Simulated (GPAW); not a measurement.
Computed results, one entry a study.

Se on a S site in VS2 monolayer: the Se K absorption edge. The cell holds 21 atoms: 7 V, 1 Se and 13 S. Cell: a = 8.387 Å, b = 8.387 Å, c = 12.570 Å, α = 90.0°, β = 90.0°, γ = 120.0°. It derives from VS2. Se on a S site, neutral, in a 21-site supercell of VS2 monolayer, atoms relaxed. Vacuum lies along c. The calculation used X-ray absorption from dipole matrix elements to empty bands, plane-wave PAW PBE (and 2 further levels or steps) in GPAW 26.7.0, with absorber element Se, edge K, core hole XCH, cutoff 400 eV, 2×2×1 k-mesh, smearing width 0.1 eV, charge keyword -1 e, hole distance 8.387 Å, k mesh spectrum 3×3×1, empty bands 249, core width tabulated 2.33 eV in one of its runs. The absorber and edge are Se K, atom 8 of the ground-state input (counted from 1). The surroundings are 3 V at 2.50 Å (pyramidal; the defect atom itself). The highest intensity below 22 eV is 2.0 eV above the zero, height 1.90. It took 7 runs, 34 min in all on 4 MPI ranks of Arm Neoverse V1, shared host (the runs of this entry). The Se K edge of atom 8, with 3 V at 2.50 Å (pyramidal; the defect atom itself), has its highest intensity of the first 22 eV at 2.0 eV above the zero, 1.9 times the mean level of the first 20 eV (Gaussian full width 2.33 eV up to 4 eV, rising linearly to 3.5 eV at 25 eV). The V K spectra of the 2 sites differ in shape by up to 2 % r.m.s. after the best shift, and their zeros spread over 0.00 eV. The run has no spin polarisation, although V can carry a moment. The script folds with a Gaussian, whereas the core hole's own line is a Lorentzian, so the onset is too steep and the first peak too high.

[Hosts, paths, dates, database ids (printed as entryN), source tags and the programs' standing remarks are cut or masked in the printed files.]

[Lists of maxima count a maximum above −3 eV only where it reaches 4 % of the highest in the window and stands out from its surroundings by 2 % of it (1.5 % where it reaches 55 %); shoulders and weaker maxima are passed over, and of the rest the first, up to two pre-edge ones and the few strongest are named.]
